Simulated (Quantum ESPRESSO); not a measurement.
# Dipole at the next field: honeycomb GaAs, 1 layer

How the rows were computed: Quantum ESPRESSO 7.5, LDA, GBRV ultrasoft; sawtooth field along the normal with dipole correction, ions clamped, threshold 1e-9 Ry; cell area 14.181 Å².

```
field (V/Å)  dipole (e Å a cell)
          0              0.05505
        0.1              0.08024
        0.2              0.10530
```

To predict: What is the dipole at 0.3 V/Å, and what electrostatic thickness 4πα/A follows from the rows?

**Worked estimate.** The slope is (0.10530 − (0.05505))/0.2 = 0.2512 e Å²/V, so 4πα/A = 180.95 × 0.2512/14.181 = 3.21 Å. Linear response gives p = 0.05505 + 0.2512 × (0.3) = 0.13042 e Å; a parabola through the three rows gives 0.13023.

What the calculation gave: p = 0.13045 e Å. The line misses by 0.0 % of the induced dipole and the parabola by 0.3 %. The response is linear over this range.

Caveats: Electrons alone respond; local and semilocal functionals tend to overscreen.

Measured cost of this study's runs, whether or not they are used above (Quantum ESPRESSO's pw.x, SCF, LDA, GaAs, 2 atoms, k-mesh 12×12×1, cutoff 40 Ry): 4 runs, 29 to 43 s each, on 4 MPI ranks of Arm Neoverse V2, shared host.

[Logs are printed without paths, hosts, clocks, repeated set-up lines and the standing remarks that a program may print on its own settings, such as how far it seeks lower states.]
